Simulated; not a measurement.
# Fe/AlN/Fe: point defects in the barrier, part 10 of 11

The clean Fe/AlN/Fe junction against two with a defect, one in every cell. Both electrodes are Fe bcc(001) sqrt2 x sqrt2; the barrier is AlN rock salt(001) sqrt2 x sqrt2 (non-polar). In the first transport cell, after relaxation, the nearest pair of electrode and barrier is Fe–N at 2.54 Å, at a slant, at the lower face and Fe–N at 2.54 Å, at a slant, at the upper one. The defect repeats every 4.1 Å in its plane, so the defects form a dense ordered sheet. All share a net of side 4.07 Å, which strains the lower electrode by +1.7 % and the barrier by +0.0 %, against typed lattice constants near PBE's. The first steps treat the bulk electrodes alone.

PBE DFT, plane waves, PAW files (the session's first sound run).

So far, conductance g0 of the junction (G₀): step 10 (conductance with antiparallel moments, inserted N vacancy …) 0.0112.

### 12. The open system: T(E), inserted Na on Al at the lower face, gap between the electrodes 10.94 Å

This step: PBE DFT, plane waves, PAW files; ballistic transmission by layer matching between semi-infinite leads.

System of this step: Fe/AlN/Fe with Na on Al at the lower face. The cell holds 68 atoms: 52 Fe, 8 N, 1 Na and 7 Al. Cell: a = 4.070 Å, b = 4.070 Å, c = 58.461 Å, α = 90.0°, β = 90.0°, γ = 90.0°. Regions: left electrode, 26 atoms (26 Fe); barrier, 16 atoms (8 N, 1 Na and 7 Al); right electrode, 26 atoms (26 Fe). Vacuum lies along c.

A wide window again for the changed junction, to set beside the clean one.

The input, input.yaml:

```yaml
crystal:
  lattice:
    - [4.07, 0.0, 0.0]
    - [0.0, 4.07, 0.0]
    - [0.0, 0.0, 58.4607759339]
  atoms:
    - { symbol: Fe, position: [0.99303428, 0.99303428, 0.1197384039], spin: 2.4 }
    - { symbol: Fe, position: [0.49303428, 0.49303428, 0.1197384039], spin: 2.4 }
    - { symbol: Fe, position: [0.49303428, 0.99303428, 0.1435571017], spin: 2.4 }
    - { symbol: Fe, position: [0.99303428, 0.49303428, 0.1435571017], spin: 2.4 }
    - { symbol: Fe, position: [0.99303428, 0.99303428, 0.1673757994], spin: 2.4 }
    - { symbol: Fe, position: [0.49303428, 0.49303428, 0.1673757994], spin: 2.4 }
    - { symbol: Fe, position: [0.49303428, 0.99303428, 0.1911944972], spin: 2.4 }
    - { symbol: Fe, position: [0.99303428, 0.49303428, 0.1911944972], spin: 2.4 }
    - { symbol: Fe, position: [0.99303428, 0.99303428, 0.215013195], spin: 2.4 }
    - { symbol: Fe, position: [0.49303428, 0.49303428, 0.215013195], spin: 2.4 }
    - { symbol: Fe, position: [0.49303428, 0.99303428, 0.2388318927], spin: 2.4 }
    - { symbol: Fe, position: [0.99303428, 0.49303428, 0.2388318927], spin: 2.4 }
    - { symbol: Fe, position: [0.99303428, 0.99303428, 0.2626505905], spin: 2.4 }
    - { symbol: Fe, position: [0.49303428, 0.49303428, 0.2626505905], spin: 2.4 }
    - { symbol: Fe, position: [0.49303428, 0.99303428, 0.2864692883], spin: 2.4 }
    - { symbol: Fe, position: [0.99303428, 0.49303428, 0.2864692883], spin: 2.4 }
    - { symbol: Fe, position: [0.99303428, 0.99303428, 0.3102879861], spin: 2.4 }
    - { symbol: Fe, position: [0.49303428, 0.49303428, 0.3102879861], spin: 2.4 }
    - { symbol: Fe, position: [0.49303428, 0.99303428, 0.3341066838], spin: 2.4 }
    - { symbol: Fe, position: [0.99303428, 0.49303428, 0.3341066838], spin: 2.4 }
    - { symbol: Fe, position: [0.99303428, 0.99303428, 0.3579253816], spin: 2.4 }
    - { symbol: Fe, position: [0.49303428, 0.49303428, 0.3579253816], spin: 2.4 }
    - { symbol: Fe, position: [0.49303428, 0.99303428, 0.3817440794], spin: 2.4 }
    - { symbol: Fe, position: [0.99303428, 0.49303428, 0.3817440794], spin: 2.4 }
    - { symbol: Fe, position: [0.97934735, 0.02065265, 0.4071801844], spin: 2.4 }
    - { symbol: Fe, position: [0.52065265, 0.47934735, 0.4071801844], spin: 2.4 }
    - { symbol: "N", position: [0.25, 0.25, 0.4305138264] }
    - { symbol: "N", position: [0.75, 0.75, 0.4305138264] }
    - { symbol: Na, position: [0.75, 0.25, 0.4469292423], spin: 1.0 }
    - { symbol: Al, position: [0.25, 0.75, 0.4396563076] }
    - { symbol: "N", position: [0.75, 0.25, 0.4846207696] }
    - { symbol: "N", position: [0.25, 0.75, 0.476064729] }
    - { symbol: Al, position: [0.25, 0.25, 0.4842453009] }
    - { symbol: Al, position: [0.75, 0.75, 0.4842453009] }
    - { symbol: "N", position: [0.25, 0.25, 0.517903774] }
    - { symbol: "N", position: [0.75, 0.75, 0.517903774] }
    - { symbol: Al, position: [0.75, 0.25, 0.5194724865] }
    - { symbol: Al, position: [0.25, 0.75, 0.5215344747] }
    - { symbol: "N", position: [0.75, 0.25, 0.554467567] }
    - { symbol: "N", position: [0.25, 0.75, 0.5539197947] }
    - { symbol: Al, position: [0.25, 0.25, 0.5568195419] }
    - { symbol: Al, position: [0.75, 0.75, 0.5568195419] }
    - { symbol: Fe, position: [0.96783195, 0.46783195, 0.5942683167], spin: 2.4 }
    - { symbol: Fe, position: [0.53216805, 0.03216805, 0.5942683167], spin: 2.4 }
    - { symbol: Fe, position: [0.48800901, 0.51199099, 0.6182559206], spin: 2.4 }
    - { symbol: Fe, position: [0.98800901, 0.01199099, 0.6182559206], spin: 2.4 }
    - { symbol: Fe, position: [0.98800901, 0.51199099, 0.6420746184], spin: 2.4 }
    - { symbol: Fe, position: [0.48800901, 0.01199099, 0.6420746184], spin: 2.4 }
    - { symbol: Fe, position: [0.48800901, 0.51199099, 0.6658933162], spin: 2.4 }
    - { symbol: Fe, position: [0.98800901, 0.01199099, 0.6658933162], spin: 2.4 }
    - { symbol: Fe, position: [0.98800901, 0.51199099, 0.6897120139], spin: 2.4 }
    - { symbol: Fe, position: [0.48800901, 0.01199099, 0.6897120139], spin: 2.4 }
    - { symbol: Fe, position: [0.48800901, 0.51199099, 0.7135307117], spin: 2.4 }
    - { symbol: Fe, position: [0.98800901, 0.01199099, 0.7135307117], spin: 2.4 }
    - { symbol: Fe, position: [0.98800901, 0.51199099, 0.7373494095], spin: 2.4 }
    - { symbol: Fe, position: [0.48800901, 0.01199099, 0.7373494095], spin: 2.4 }
    - { symbol: Fe, position: [0.48800901, 0.51199099, 0.7611681073], spin: 2.4 }
    - { symbol: Fe, position: [0.98800901, 0.01199099, 0.7611681073], spin: 2.4 }
    - { symbol: Fe, position: [0.98800901, 0.51199099, 0.784986805], spin: 2.4 }
    - { symbol: Fe, position: [0.48800901, 0.01199099, 0.784986805], spin: 2.4 }
    - { symbol: Fe, position: [0.48800901, 0.51199099, 0.8088055028], spin: 2.4 }
    - { symbol: Fe, position: [0.98800901, 0.01199099, 0.8088055028], spin: 2.4 }
    - { symbol: Fe, position: [0.98800901, 0.51199099, 0.8326242006], spin: 2.4 }
    - { symbol: Fe, position: [0.48800901, 0.01199099, 0.8326242006], spin: 2.4 }
    - { symbol: Fe, position: [0.48800901, 0.51199099, 0.8564428983], spin: 2.4 }
    - { symbol: Fe, position: [0.98800901, 0.01199099, 0.8564428983], spin: 2.4 }
    - { symbol: Fe, position: [0.98800901, 0.51199099, 0.8802615961], spin: 2.4 }
    - { symbol: Fe, position: [0.48800901, 0.01199099, 0.8802615961], spin: 2.4 }
magnetization:
  spin_polarized: true
kpoints:
  mp_grid: { grid: [8, 8, 1] }
scf:
  occupations: { method: fermi_dirac, width: 0.1 }
  max_iter: 150
hamiltonian:
  xc: pbe
output:
  transmission:
    kmesh: [8, 8]
    e_range: [-2.1, 2.1]
    de: 0.07
    leads: [[10, 12], [54, 56]]
  dos: { projected: true, e_range: [-6, 5], de: 0.05 }
  write_potential: true
  write_density: true
  volumetric_format: npy
```

Launch:

```console
$ dft run input.yaml --threads 8 --pin off --max-ram 40960MiB --backend cuda --events-out ev --progress --plain --runs-dir out --max-vram 78GiB
```

Numbers of over 12 decimals in the logs are rounded to 6 here.

Log:

```text
[...]
Crystal: 68 atoms, lattice volume = 968.397 Å³
Basis set: ecut = 420 eV, 18971 PW (Γ)
Bands: 617, of which v1, the nominal top of the filled ones, is band 451 counted from 1 (450 counted from 0)
Symmetry: 1 space group operations
[...]
k-points: 34 of 64 (time reversal used)
[...]
Starting moments: Σ|m| = 125.8 μB on 53 of 68 sites
[...]
SCF 1 converged in 18 iterations: F = -241310.653451 eV  dr2 = 6.07e-8
[...]
SCF converged after 18 iterations
[...]
--- Transmission ---
  basis      : 145 plane waves across, 50 finite elements along
  points     : 34, standing for a mesh of 8 x 8
  on the GPU : 34 up, 34 down of these points
[...]
channels       : 4.093750e0 up, 1.843750e0 down
[...]
channels       : 4.218750e0 up, 1.843750e0 down
[...]
junction   : crystal 0 to crystal 1, 14.66 to 41.02 Å
    transmission   : 9.280657e-3 up, 1.607719e-3 down
[...]
```

The job ended after 3.4 min (1 × NVIDIA GB200 with 8 threads of Arm Neoverse V2, shared host; peak memory 16 GiB).

Each spin. Transmission, zone mean against energy, zero at the Fermi level:

```csv
energy (eV),"transmission, up","transmission, down"
-2.10,0.0114,0.00353
-1.89,0.0135,0.00159
-1.68,0.0315,0.00181
-1.61,0.0435,0.00163
-1.47,0.0148,0.00598
-1.40,0.0227,0.00169
-1.33,0.00995,0.00202
-1.12,0.0212,0.00385
-0.91,0.0139,0.00847
-0.70,0.0127,0.00557
-0.49,0.00970,0.00850
-0.28,0.0106,0.00273
-0.07,0.00891,0.00149
0.00,0.00928,0.00161
0.07,0.0104,0.00104
0.28,0.00834,0.00305
0.49,0.0145,0.0136
0.70,0.0190,0.0244
0.84,0.0526,0.0398
0.91,0.0272,0.0333
1.12,0.0468,0.0669
1.33,0.0758,0.0958
1.47,0.0638,0.117
1.68,0.0667,0.0712
1.89,0.0941,0.0648
2.10,0.146,0.0806
```

At the Fermi level the transmission is 0.0093 (up) and 0.0016 (down), as a zone mean for one spin on this coarse mesh. At the Fermi level the layers of this cell's barrier hold from 0.012 to 0.48 states an eV and atom. In the worse lead the potential repeats within 62 meV, which the program flags as too much for a lead, so G carries that doubt.

### 13. Conductance on a fine mesh, inserted Na on Al at the lower face, gap between the electrodes 10.94 Å

The conductance of the changed junction, on the mesh and energies of the first conductance run.

input.yaml: that of step 12 with these lines changed.

```diff
@@ -85,9 +85,5 @@
   transmission:
-    kmesh: [8, 8]
-    e_range: [-2.1, 2.1]
-    de: 0.07
+    kmesh: [16, 16]
+    e_range: [-0.26, 0.27]
+    de: 0.0375
     leads: [[10, 12], [54, 56]]
-  dos: { projected: true, e_range: [-6, 5], de: 0.05 }
-  write_potential: true
-  write_density: true
-  volumetric_format: npy
```

Log:

```text
[...]
Crystal: 68 atoms, lattice volume = 968.397 Å³
Basis set: ecut = 420 eV, 18971 PW (Γ)
Bands: 617, of which v1, the nominal top of the filled ones, is band 451 counted from 1 (450 counted from 0)
Symmetry: 1 space group operations
[...]
k-points: 34 of 64 (time reversal used)
[...]
Starting moments: Σ|m| = 125.8 μB on 53 of 68 sites
[...]
points     : 130, standing for a mesh of 16 x 16
  on the GPU : 130 up, 130 down of these points
[...]
filled         : 11.7 meV over the level at which it is neutral
    channels       : 4.117188e0 up, 1.820312e0 down
[...]
filled         : 10.5 meV over the level at which it is neutral
    channels       : 4.117188e0 up, 1.820312e0 down
[...]
junction   : crystal 0 to crystal 1, 14.66 to 41.02 Å
    transmission   : 9.695968e-3 up, 1.155340e-3 down
[...]
resistance     : 3.8621e-1 Ω µm² beyond half of each lead's own
[key lines of the parts left out:]
SCF converged after 18 iterations
```

Run time: 8.3 min. Hardware: 1 × NVIDIA GB200 with 8 threads; peak memory 3.6 GiB; 55 min of CPU time.

Each spin. Table of transmission, zone mean by energy, zero at the Fermi level:

```
energy (eV)  transmission, up  transmission, down
     -0.260            0.0102             0.00197
     -0.223            0.0103             0.00246
     -0.185            0.0107             0.00386
     -0.147            0.0101             0.00208
     -0.110           0.00988             0.00180
     -0.072           0.00980             0.00146
     -0.035           0.00985             0.00111
      0.003           0.00970             0.00115
      0.040           0.00971             0.00105
      0.077           0.00963             0.00104
      0.115           0.00878              1.0e-3
      0.152           0.00867             0.00109
      0.190           0.00846              0.0015
      0.228           0.00857             0.00139
      0.265           0.00880             0.00177
```

G = 2.6e12 S/m² (1/G = 0.387 Ω µm²), 1.2 times the clean junction, a change inside the error estimates. The largest error estimate is 41 %, from the leads' potential steps. In the worse lead the potential repeats within 62 meV, which the program flags as too much for a lead, so G carries that doubt.

(Part 10 of 11 ends here.)

[Logs are printed without paths, hosts, clocks, repeated set-up lines and the standing remarks that a program may print on its own settings, such as how far it seeks lower states.]

[Hosts, paths, dates, database ids (printed as entryN), source tags and the programs' standing remarks are cut or masked in the printed files.]
